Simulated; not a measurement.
# What other settings do to the phonons of SbP (model cell, started as rocksalt type)

Which inputs matter for the phonons of SbP (model cell, started as rocksalt type), and which break the run?

Method: DFT PBEsol, scalar-relativistic, plane waves, norm-conserving pseudopotentials.

The structure was built from a prototype and need not be the compound's stable phase.

### 1. The starting structure

It takes space group Fm-3m (No. 225, cubic). The conventional cell has a = 5.557 Å, b = 5.557 Å, c = 5.557 Å, α = 90.00°, β = 90.00°, γ = 90.00°. Nearest to Sb lie 6 P at 2.78 Å. Nearest to P lie 6 Sb at 2.78 Å. Farther neighbours are not listed.

### 2. Linear response at the zone centre

The cell comes from relaxations at this level that are not shown. The zone centre comes first: it holds the modes that light can see, as far as symmetry allows. No field response is asked, since the mesh shows no gap.

input.yaml

```yaml
crystal:
  lattice:
    - [0.0, 2.7784949752, 2.7784949752]
    - [2.7784949752, 0.0, 2.7784949752]
    - [2.7784949752, 2.7784949752, 0.0]
  atoms:
    - { symbol: Sb, position: [0.0, 0.0, 0.0] }
    - { symbol: P, position: [0.5, 0.5, 0.5] }
kpoints:
  mp_grid: { grid: [12, 12, 12] }
hamiltonian:
  xc: pbesol
  pseudopotentials: { kind: nc }
scf:
  occupations: { method: methfessel_paxton, width: 0.15 }
output:
  eigenvalues: true
phonons:
  method: dfpt
```

Started as:

```console
$ dft run input.yaml --threads 4 --pin off --max-ram 7168MiB --backend cpu --events-out ev --progress --plain --runs-dir out
```

Numbers of over 12 decimals in the logs are rounded to 6 here.

What it wrote:

```text
Engine: dft, aarch64-unknown-linux-gnu
Pseudopotentials: kind: nc
Pseudopotential: Sb, nc, valence charge 15, recommended cutoff 1088.45545 eV (normal), Sb.nc.paw (PseudoDojo's, or run here from an input of PseudoDojo's: the run reads no file of this project's for it)
Pseudopotential: P, nc, valence charge 5, recommended cutoff 598.650497 eV (normal), P.nc.paw (PseudoDojo's, or run here from an input of PseudoDojo's: the run reads no file of this project's for it)
Functional definition: PBEsol
  exchange = pbesol_x
  correlation = pbesol_c
Crystal: 2 atoms, lattice volume = 42.900 Å³
Basis set: ecut = 1088.45545 eV, 3479 PW (Γ), exchange–correlation on 90×90×90 points (8 copies of the dense FFT grid, shifted against one another)
Bands: 14, of which v1, the nominal top of the filled ones, is band 10 counted from 1 (9 counted from 0)
Symmetry: 48 space group operations
k-points: 163 of 1728 (irreducible under 8 space group operations, time reversal used)
Non-local potential: Sb, projectors of the file, l = 0: 2, l = 1: 2, l = 2: 2, l = 3: 2
Non-local potential: P, projectors of the file, l = 0: 2, l = 1: 2, l = 2: 2
Initial density: superposition of atomic densities (chi_scale 0.1, normalization cell, long waves kept (reshape's long-wave potential 0.00 eV rms))
Initial wavefunctions: pseudopotential atomic-orbital guess
Functional: x = pbesol(κ = 0.804, μ = 0.123457), c = pbesol(β = 0.046)
SCF iter   1: F=—  HF=-2658.062744 eV  |F-HF|=—  |Δ(HF+E_count)|=         —  Δρ=2.55e-2  dr2=4.55e-1  ethr=3.10e-3  ⟨swp⟩=6.3  Hψ=13988  notcnv=0
preconditioner: auto → Kerker (q_TF=auto, 2.402 Å⁻¹)  [metal: Δε(μ)=0.011 eV  Ē_g=9.716 eV  σ=0.150 eV  W_gap=0.06  n_scr=14 (ndim 8)  ℏωp=17.9 eV  f_vac=0.000  D(μ)=0.80/eV (n_scr^D=0)]
SCF iter   2: F=—  HF=-2657.973750 eV  |F-HF|=—  |Δ(HF+E_count)|=   8.90e-2  S|Δr|=    0.00e0  Δρ=1.43e-2  dr2=1.22e-1  ethr=2.28e-3  ⟨swp⟩=1.1  Hψ=3604  notcnv=0
SCF iter   3: F=—  HF=-2657.947360 eV  |F-HF|=—  |Δ(HF+E_count)|=   2.64e-2  S|Δr|=    0.00e0  Δρ=2.75e-3  dr2=2.57e-3  ethr=6.09e-4  ⟨swp⟩=2.2  Hψ=3160  notcnv=0
SCF iter   4: F=—  HF=-2657.947996 eV  |F-HF|=—  |Δ(HF+E_count)|=   6.36e-4  S|Δr|=    0.00e0  Δρ=4.54e-4  dr2=1.10e-4  ethr=1.28e-5  ⟨swp⟩=2.3  Hψ=3332  notcnv=0
SCF iter   5: F=—  HF=-2657.948019 eV  |F-HF|=—  |Δ(HF+E_count)|=   2.34e-5  S|Δr|=    0.00e0  Δρ=1.47e-4  dr2=6.02e-6  ethr=5.48e-7  ⟨swp⟩=2.3  Hψ=3549  notcnv=0
SCF iter   6: F=—  HF=-2657.948019 eV  |F-HF|=—  |Δ(HF+E_count)|=   5.41e-7  S|Δr|=    0.00e0  Δρ=2.54e-5  dr2=2.75e-7  ethr=3.01e-8  ⟨swp⟩=2.2  Hψ=3465  notcnv=0
SCF iter   7: F=—  HF=-2657.948040 eV  |F-HF|=—  |Δ(HF+E_count)|=   2.14e-5  S|Δr|=    0.00e0  Δρ=3.00e-6  dr2=2.31e-9  ethr=1.37e-9  ⟨swp⟩=2.0  Hψ=3093  notcnv=0
SCF iter   8: F=—  HF=-2657.948040 eV  |F-HF|=—  |Δ(HF+E_count)|=  4.98e-10  S|Δr|=    0.00e0  Δρ=4.16e-7  dr2=3.92e-11  ethr=1.15e-11  ⟨swp⟩=2.3  Hψ=3938  notcnv=0
SCF iter   9: F=-2657.948040 eV  HF=-2657.948040 eV  |F-HF|=9.09e-13  |Δ(HF+E_count)|=  2.82e-11  S|Δr|=    0.00e0  Δρ=7.50e-8  dr2=1.57e-12  ethr=1.00e-12  ⟨swp⟩=6.8  Hψ=11639  notcnv=0
SCF 1 converged in 9 iterations: F = -2657.948040 eV  dr2 = 1.57e-12
DFPT response loops at Γ: preconditioner auto → Kerker (q_TF=auto, 2.402 Å⁻¹) (partly filled bands, converged f_vac=0.000); β = 1.00, the filter's whole step (`scf.mixing.beta` (0.50) is not read by the response loops under this deck's `scf.mixing.preconditioner`; to damp them name `kerker` or `kerker_dos`, under which they read `scf.mixing.beta`, and type it under 1.00, their step now; both keys bind the ground state too); Broyden in place of MSR1
SCF converged after 9 iterations
Stability not checked: this state was not tested for a lower state beside it, because cold or Methfessel-Paxton smearing, or corrected tetrahedra, fill the levels in a way that the test cannot read (fill_not_monotonic; see scf.lower_state_search)
Free energy (F): -2657.948040 eV
Harris-Foulkes:  -2657.948040 eV  (|F-HF|=9.09e-13)
Internal energy: -2657.946649 eV  (E = F + TS)
E sigma→0 (E₀):  -2657.947693 eV
Entropy (-TS):   -0.001391 eV (-0.695 meV/atom)
Fermi energy:    11.087877 eV
Step filling:    the computed levels leave a gap of 0.0062 eV = 0.0 smearing widths at the electron count; against every level under it full and every level over it empty, smearing changes F+E_penalty+E_count by -1.045 meV and its σ→0 estimate by -0.697 meV
--- Per-component energies (eV) ---
  E_band       = -130.456816
  E_kinetic    = 1519.757969
  E_local      = -1141.704248  (includes V_loc(G=0)·N_el)
  E_nonlocal   = -1273.527600
  E_hartree    = 601.624134
  E_xc         = -667.237421
  E_vxc        = -438.231152  (∫ρ·V_xc dr)
  E_ewald      = -1696.859483
  E_smearing   = -0.001391  (= −TS)
  E_closure    = 0.000000  (closes the sum)
  Σ components = -2657.948040   (vs F -2657.948040, Δ=0.00e0)
--- Band table (eV; the first three rows and the last of 163) ---
  k-point 0: bands = [... 6 lower, 7.3795, 9.0451, 9.0451, 9.0451, 15.2338, 15.2338, 15.2338, 16.0238]
  k-point 1: bands = [... 6 lower, 6.6559, 9.0530, 9.0530, 9.5704, 14.6574, 14.6574, 14.8000, 16.1115]
  k-point 2: bands = [... 6 lower, 5.3744, 9.0882, 9.0882, 10.2574, 13.6267, 13.6267, 14.0505, 16.3169]
  k-point 162: bands = [... 6 lower, 1.6701, 5.1535, 5.1535, 10.9649, 11.7841, 16.1772, 16.1772, 18.5907]
--- Phonons (Γ-DFPT): 2 representative perturbations + reference, on 163 of 1728 k-points (Σ response iterations 6) ---
  k mesh reduced under 8 symmetry operations, with k and −k counted as one. Each operation leaves every solved perturbation unchanged. A smaller set is not used because it would not reduce the number of displacements times k-points to solve
  ASR residual: 1.272e-4 → 0.000e0 eV/Å²; symmetrization residual: 5.325e-6 eV/Å²
  ASR residual per site (eV/Å²): 1.27e-4 5.06e-5
  Γ frequencies (cm⁻¹): -171.90 -171.90 -171.90 0.00 0.00 0.00
  non-analytic LO–TO correction: not included (Born effective charges unavailable; polar crystals: no LO–TO splitting at Γ)
```

Run time: 20 s. Hardware: 4 threads of Arm Neoverse V2, shared host; peak memory 1.6 GiB.

In the SCF lines HF is the Harris–Foulkes energy and dr2 the Hartree energy of the density residual, in eV; the loop may stop once dr2 is under the threshold and the program's other checks hold. Hψ counts applications of the Hamiltonian.

This step gave:

- volume per atom: 21.45 Å³
- gap on the k-mesh: 0 eV
- sum-rule residual before enforcement: 1.27e-4 eV/Å²
- point group: m-3m
- highest optical mode at the zone centre (no LO-TO term): -171.9 cm⁻¹
- lowest optical zone-centre mode: -171.9 cm⁻¹

Patterns of degenerate modes are one choice out of their space. Modes at Γ, with each element's share of the kinetic energy (negative means imaginary):

```tsv
mode	frequency (cm⁻¹)	symmetry	Sb %	P %
1	-171.9	T1u	20	80
2	-171.9	T1u	20	80
3	-171.9	T1u	20	80
4	0.0	acoustic	80	20
5	0.0	acoustic	80	20
6	0.0	acoustic	80	20
```

Displacements in mode 3 (-171.9 cm⁻¹), the largest set to 1:
```
Sb1  0.00  0.00 -0.25
P2   0.00  0.00  1.00
```

Before it was imposed, the acoustic sum rule was missed by 1.3e-4 eV/Å². Small misses are needed for a sound result but don't prove that mesh and cutoff are converged. The lowest optical mode is imaginary, 171.9i cm⁻¹, so the energy falls along it.

### 3. Phonons on a q mesh

Stability and thermal properties need the whole zone. Linear response on a 4×4×4 q mesh gives force constants as far as a supercell of that size would.

Edit input.yaml of step 2 so:

```diff
@@ -19 +19,8 @@
   method: dfpt
+  qmesh: [4, 4, 4]
+  temperatures: { t_max: 1000, t_step: 50 }
+  qpath:
+    path:
+      - [[0.0, 0.0, 0.0], [0.5, 0.0, 0.5], [0.625, 0.25, 0.625]]
+      - [[0.375, 0.375, 0.75], [0.0, 0.0, 0.0], [0.5, 0.5, 0.5], [0.5, 0.25, 0.75], [0.5, 0.0, 0.5]]
+    npoints: 10
```

What it wrote:

```text
[...]
Crystal: 2 atoms, lattice volume = 42.900 Å³
Basis set: ecut = 1088.45545 eV, 3479 PW (Γ), exchange–correlation on 90×90×90 points (8 copies of the dense FFT grid, shifted against one another)
Bands: 14, of which v1, the nominal top of the filled ones, is band 10 counted from 1 (9 counted from 0)
Symmetry: 48 space group operations
k-points: 72 of 1728
[...]
SCF iter   1: F=—  HF=-2658.062729 eV  |F-HF|=—  |Δ(HF+E_count)|=         —  Δρ=2.55e-2  dr2=4.55e-1  ethr=3.10e-3  ⟨swp⟩=6.3  Hψ=6157  notcnv=0
[...]
SCF iter   9: F=-2657.948040 eV  HF=-2657.948040 eV  |F-HF|=0.00e0  |Δ(HF+E_count)|=  2.96e-11  S|Δr|=    0.00e0  Δρ=5.40e-8  dr2=8.60e-13  ethr=1.00e-12  ⟨swp⟩=6.8  Hψ=4905  notcnv=0
SCF 1 converged in 9 iterations: F = -2657.948040 eV  dr2 = 8.60e-13
[...]
iter 1 solved again at ethr=4.54e-8 eV; its pass at ethr=3.10e-3 eV (dr2=9.08e-6 eV) is discarded
SCF iter   1: F=—  HF=-2657.948022 eV  |F-HF|=—  |Δ(HF+E_count)|=         —  Δρ=2.58e-7  dr2=1.79e-11  ethr=4.54e-8  ⟨swp⟩=3.9  Hψ=9589  notcnv=0
eigensolver tolerance schedule: the retry pair's looser diagonalisation over-reported the residual by 506297.90 of it (diagonalisation noise at an unbounded share of the residual, at the tolerance the schedule requests for it); recorded, not acted on — ethr = c·dr2/N_el stays at c = 1.0e-1
[...]
SCF iter   2: F=—  HF=-2657.948040 eV  |F-HF|=—  |Δ(HF+E_count)|=   1.82e-5  S|Δr|=    0.00e0  Δρ=1.13e-7  dr2=2.83e-12  ethr=1.00e-12  ⟨swp⟩=3.8  Hψ=5399  notcnv=0
SCF iter   3: F=-2657.948040 eV  HF=-2657.948040 eV  |F-HF|=4.55e-13  |Δ(HF+E_count)|=  5.00e-12  S|Δr|=    0.00e0  Δρ=7.74e-8  dr2=1.28e-12  ethr=1.00e-12  ⟨swp⟩=1.0  Hψ=2304  notcnv=0
SCF 2 converged in 3 iterations: F = -2657.948040 eV  dr2 = 1.28e-12
phonons: the bands overlap, so this run is a metal and interpolates without the dipole-dipole term. If the crystal is really an insulator or semiconductor, its LO-TO splitting is missing
NSCF: frozen V_eff on 72 k-points
WARN: eigensolver did not converge in 7 slots of this pass, the one above among them; of largest residual over every band (k=1): 1 band(s) unlocked (lowest unlocked band 13, counted from 0; max residual 5.39e-4 eV among the unlocked bands, 5.39e-4 eV over every band); of lowest unlocked band (k=1): band 13
[...]
DFPT response loops at q = (0, 0, 0) (fractional): preconditioner auto → Kerker (q_TF=auto, 2.402 Å⁻¹) (partly filled bands, converged f_vac=0.000); β = 1.00, the filter's whole step (`scf.mixing.beta` (0.50) is not read by the response loops under this deck's `scf.mixing.preconditioner`; to damp them name `kerker` or `kerker_dos`, under which they read `scf.mixing.beta`, and type it under 1.00, their step now; both keys bind the ground state too); Broyden in place of MSR1
[...]
phonons.qmesh, q = [0.0000, 0.2500, -0.5000]: its response loops start from zero, take more passes and end by a threshold: the memory limit or budget leaves too little room for the subspace of the ground state's own states beside the solves, or none could be made (phonons.method)
[...]
SCF converged after 9 iterations
[...]
Free energy (F): -2657.948040 eV
[...]
Internal energy: -2657.946649 eV  (E = F + TS)
E sigma→0 (E₀):  -2657.947693 eV
Entropy (-TS):   -0.001391 eV (-0.695 meV/atom)
Fermi energy:    11.087877 eV
[...]
--- Band table (eV; the first three rows and the last of 72) ---
  k-point 0: bands = [... 6 lower, 7.3795, 9.0451, 9.0451, 9.0451, 15.2338, 15.2338, 15.2338, 16.0238]
  k-point 1: bands = [... 6 lower, 6.6559, 9.0530, 9.0530, 9.5704, 14.6574, 14.6574, 14.8000, 16.1115]
  k-point 2: bands = [... 6 lower, 5.3744, 9.0882, 9.0882, 10.2574, 13.6267, 13.6267, 14.0505, 16.3169]
  k-point 71: bands = [... 6 lower, 1.6701, 5.1535, 5.1535, 10.9649, 11.7841, 16.1772, 16.1772, 18.5907]
--- Phonons (Γ-DFPT): 2 representative perturbations + reference (Σ response iterations 5) ---
  ASR residual: 3.431e-5 → 0.000e0 eV/Å²; symmetrization residual: 2.152e-7 eV/Å²
  ASR residual per site (eV/Å²): 3.43e-5 3.23e-5
  Γ frequencies (cm⁻¹): -171.90 -171.90 -171.90 0.00 0.00 0.00
--- Phonons (arbitrary-q DFPT): 8 irreducible q on the 4×4×4 mesh ---
  q = [0.0000, 0.0000, 0.0000] (star 1, of the zone-centre solve; hermiticity 1.60e-7, symmetrization 1.72e-14): -171.90 -171.90 -171.90 -0.00 0.00 0.00
  q = [0.0000, 0.0000, 0.2500] (star 8, 2 solved perturbations on 936 of 1728 k-point pairs; hermiticity 1.08e-6, symmetrization 8.93e-13, the responses' own estimated error 5.2e-5 eV/Å²): 73.02 73.02 106.32 217.14 217.14 245.87
[...]
q = [0.0000, 0.2500, 0.2500] (star 6, 4 solved perturbations in 1608 linear systems a pass and spin channel, the states on 510 of 1728 k-point pairs; hermiticity 1.95e-6, symmetrization 1.07e-12, the responses' own estimated error 5.4e-5 eV/Å²): 46.52 46.52 110.93 110.93 120.10 231.58
[...]
sum rule: each row above includes the acoustic sum rule's correction from the zone centre's row sums; it moved no ω² by more than (0.53 cm⁻¹)²
  mesh force constants: q→R imaginary residual 1.61e-18; ASR residual 3.431e-5 → 0.000e0 eV/Å²; symmetrization residual 1.998e-15 eV/Å²
  interpolated dispersion: 62 rows × 6 modes
  density of states and harmonic sums: on the 20×20×20 q-mesh, interpolated from the force constants of a 4×4×4 supercell (no non-analytic term)
  largest difference from the sums on the solved wave vectors: F 1.29e-2 eV, S 1.71e-5 and C_V 5.03e-6 eV/K
  zero-point energy: 0.054084 eV/cell   skipped modes (ω ≤ 0): 30, of them read as no rigid motion or as one in doubt: 27 (4.463e-2 modes/cell left out, lowest -171.90 cm⁻¹)   left out of the sums: 7.50e-3 of the cell's modes: C_V's classical limit lies that fraction below 3 k_B per atom; for a crystal, a wire or a layer, F and S can be off by more, and a phonons.interpolated_qmesh denser along its periods is the remedy for the sampling
```

Wall time 16 min (4 threads); peak memory 5.8 GiB.

This step gave:

```
sum-rule residual before enforcement                    : 3.43e-5 eV/Å²
lowest frequency on the path                            : -171.9 cm⁻¹
highest frequency on the path or at a solved wavevector : 277.5 cm⁻¹
lowest mode on the q mesh (acoustic modes at Γ apart)   : -171.9 cm⁻¹
```

Frequencies (cm⁻¹) solved at each irreducible wavevector; negative means imaginary. Frequencies by wavevector, by row:

```tsv
q in reciprocal lattice units	star	mode 1	mode 2	mode 3	mode 4	mode 5	mode 6
0 0 0	1	-171.9	-171.9	-171.9	0	0	0
0 0 0.25	8	73	73	106.3	217.1	217.1	245.9
0 0 -0.5	4	109.2	109.2	161.3	243.8	243.8	267.3
0 0.25 0.25	6	46.5	46.5	110.9	110.9	120.1	231.6
0 0.25 -0.5	24	86.1	90.7	123.9	184.6	195.2	219.7
0 0.25 -0.25	12	72.2	105.4	135.4	141.5	228.8	250.3
0 -0.5 -0.5	3	59.4	59.4	79.9	155.7	162.1	162.1
0.25 -0.5 -0.25	6	79.8	79.8	122.6	161.8	161.8	234.9
```

Symmetry leaves 8 wavevectors to solve. The lowest mode among them, the acoustic zeros apart, lies at Γ and is imaginary, 171.9i cm⁻¹, so the energy falls along it.

### 4. Test: a larger cell

The change under test: a larger cell. A larger cell should soften most modes. Against the base run the input also has a 2×2×2 q mesh and a cap on SCF iterations.

Edit input.yaml of step 3 so:

```diff
@@ -2,5 +2,5 @@
   lattice:
-    - [0.0, 2.7784949752, 2.7784949752]
-    - [2.7784949752, 0.0, 2.7784949752]
-    - [2.7784949752, 2.7784949752, 0.0]
+    - [0.0, 2.9452046737, 2.9452046737]
+    - [2.9452046737, 0.0, 2.9452046737]
+    - [2.9452046737, 2.9452046737, 0.0]
   atoms:
@@ -15,2 +15,3 @@
   occupations: { method: methfessel_paxton, width: 0.15 }
+  max_iter: 90
 output:
@@ -19,3 +20,3 @@
   method: dfpt
-  qmesh: [4, 4, 4]
+  qmesh: [2, 2, 2]
   temperatures: { t_max: 1000, t_step: 50 }
```

What it wrote:

```text
Engine: dft, aarch64-unknown-linux-gnu
Pseudopotentials: kind: nc
Pseudopotential: Sb, nc, valence charge 15, recommended cutoff 1088.45545 eV (normal), Sb.nc.paw (PseudoDojo's, or run here from an input of PseudoDojo's: the run reads no file of this project's for it)
Pseudopotential: P, nc, valence charge 5, recommended cutoff 598.650497 eV (normal), P.nc.paw (PseudoDojo's, or run here from an input of PseudoDojo's: the run reads no file of this project's for it)
Functional definition: PBEsol
  exchange = pbesol_x
  correlation = pbesol_c
Crystal: 2 atoms, lattice volume = 51.095 Å³
Basis set: ecut = 1088.45545 eV, 4279 PW (Γ), exchange–correlation on 90×90×90 points (8 copies of the dense FFT grid, shifted against one another)
Bands: 14, of which v1, the nominal top of the filled ones, is band 10 counted from 1 (9 counted from 0)
Symmetry: 48 space group operations
k-points: 72 of 1728
Non-local potential: Sb, projectors of the file, l = 0: 2, l = 1: 2, l = 2: 2, l = 3: 2
Non-local potential: P, projectors of the file, l = 0: 2, l = 1: 2, l = 2: 2
Initial density: superposition of atomic densities (chi_scale 0.1, normalization cell, long waves kept (reshape's long-wave potential 0.00 eV rms))
Initial wavefunctions: pseudopotential atomic-orbital guess
Functional: x = pbesol(κ = 0.804, μ = 0.123457), c = pbesol(β = 0.046)
SCF iter   1: F=—  HF=-2657.782696 eV  |F-HF|=—  |Δ(HF+E_count)|=         —  Δρ=2.39e-2  dr2=5.87e-1  ethr=3.10e-3  ⟨swp⟩=6.0  Hψ=6153  notcnv=0
preconditioner: auto → Kerker (q_TF=auto, 2.333 Å⁻¹)  [metal: Δε(μ)=0.103 eV  Ē_g=8.758 eV  σ=0.150 eV  W_gap=0.47  n_scr=14 (ndim 8)  ℏωp=16.4 eV  f_vac=0.000  D(μ)=0.25/eV (n_scr^D=0)]
SCF iter   2: F=—  HF=-2657.671270 eV  |F-HF|=—  |Δ(HF+E_count)|=   1.11e-1  S|Δr|=    0.00e0  Δρ=1.20e-2  dr2=1.17e-1  ethr=2.94e-3  ⟨swp⟩=1.1  Hψ=1596  notcnv=0
SCF iter   3: F=—  HF=-2657.649050 eV  |F-HF|=—  |Δ(HF+E_count)|=   2.22e-2  S|Δr|=    0.00e0  Δρ=3.12e-3  dr2=3.90e-3  ethr=5.83e-4  ⟨swp⟩=2.1  Hψ=1232  notcnv=0
SCF iter   4: F=—  HF=-2657.649490 eV  |F-HF|=—  |Δ(HF+E_count)|=   4.40e-4  S|Δr|=    0.00e0  Δρ=4.11e-4  dr2=6.66e-5  ethr=1.95e-5  ⟨swp⟩=2.8  Hψ=1774  notcnv=0
SCF iter   5: F=—  HF=-2657.649515 eV  |F-HF|=—  |Δ(HF+E_count)|=   2.47e-5  S|Δr|=    0.00e0  Δρ=1.33e-4  dr2=7.64e-6  ethr=3.33e-7  ⟨swp⟩=2.4  Hψ=1696  notcnv=0
SCF iter   6: F=—  HF=-2657.649511 eV  |F-HF|=—  |Δ(HF+E_count)|=   4.34e-6  S|Δr|=    0.00e0  Δρ=3.65e-5  dr2=1.08e-6  ethr=3.82e-8  ⟨swp⟩=2.3  Hψ=1408  notcnv=0
SCF iter   7: F=—  HF=-2657.649486 eV  |F-HF|=—  |Δ(HF+E_count)|=   2.47e-5  S|Δr|=    0.00e0  Δρ=5.88e-6  dr2=1.17e-8  ethr=5.39e-9  ⟨swp⟩=2.0  Hψ=1362  notcnv=0
SCF iter   8: F=—  HF=-2657.649486 eV  |F-HF|=—  |Δ(HF+E_count)|=   2.97e-9  S|Δr|=    0.00e0  Δρ=9.73e-7  dr2=2.87e-10  ethr=5.87e-11  ⟨swp⟩=2.5  Hψ=1777  notcnv=0
SCF iter   9: F=-2657.649486 eV  HF=-2657.649486 eV  |F-HF|=1.82e-12  |Δ(HF+E_count)|=  1.89e-10  S|Δr|=    0.00e0  Δρ=1.26e-7  dr2=5.83e-12  ethr=1.00e-12  ⟨swp⟩=5.8  Hψ=5597  notcnv=0
SCF 1 converged in 9 iterations: F = -2657.649486 eV  dr2 = 5.83e-12
[...]
eigensolver tolerance schedule: the retry pair's looser diagonalisation over-reported the residual by 134943.78 of it (diagonalisation noise at an unbounded share of the residual, at the tolerance the schedule requests for it); recorded, not acted on — ethr = c·dr2/N_el stays at c = 1.0e-1
[...]
SCF 2 converged in 3 iterations: F = -2657.649486 eV  dr2 = 5.38e-12
phonons: the bands overlap, so this run is a metal and interpolates without the dipole-dipole term. If the crystal is really an insulator or semiconductor, its LO-TO splitting is missing
NSCF: frozen V_eff on 72 k-points
WARN: eigensolver did not converge in 10 slots of this pass, the one above among them; of largest residual over every band (k=1): 1 band(s) unlocked (lowest unlocked band 13, counted from 0; max residual 3.44e-4 eV among the unlocked bands, 3.44e-4 eV over every band); of lowest unlocked band (k=1): band 13
NSCF: frozen V_eff on 163 k-points
DFPT response loops at q = (0, 0, 0) (fractional): preconditioner auto → Kerker (q_TF=auto, 2.333 Å⁻¹) (partly filled bands, converged f_vac=0.000); β = 1.00, the filter's whole step (`scf.mixing.beta` (0.50) is not read by the response loops under this deck's `scf.mixing.preconditioner`; to damp them name `kerker` or `kerker_dos`, under which they read `scf.mixing.beta`, and type it under 1.00, their step now; both keys bind the ground state too); Broyden in place of MSR1
NSCF: frozen V_eff on 952 k-points
DFPT response loops at q = (0, 0, -0.5) (fractional): mixed as the last ones told, above
NSCF: frozen V_eff on 560 k-points
DFPT response loops at q = (0, -0.5, -0.5) (fractional): mixed as the last ones told, above
```

It took 73 s on 4 threads; peak memory 2.6 GiB.

The run was cut off at the time limit after its SCF cycle had converged; no result of it is taken.

The fault put into the input: a cell 6 % too long on each side.

(Part 1 of 2 ends here.)

[Logs are printed without paths, hosts, clocks, repeated set-up lines and the standing remarks that a program may print on its own settings, such as how far it seeks lower states.]

[Hosts, paths, dates, database ids (printed as entryN), source tags and the programs' standing remarks are cut or masked in the printed files.]
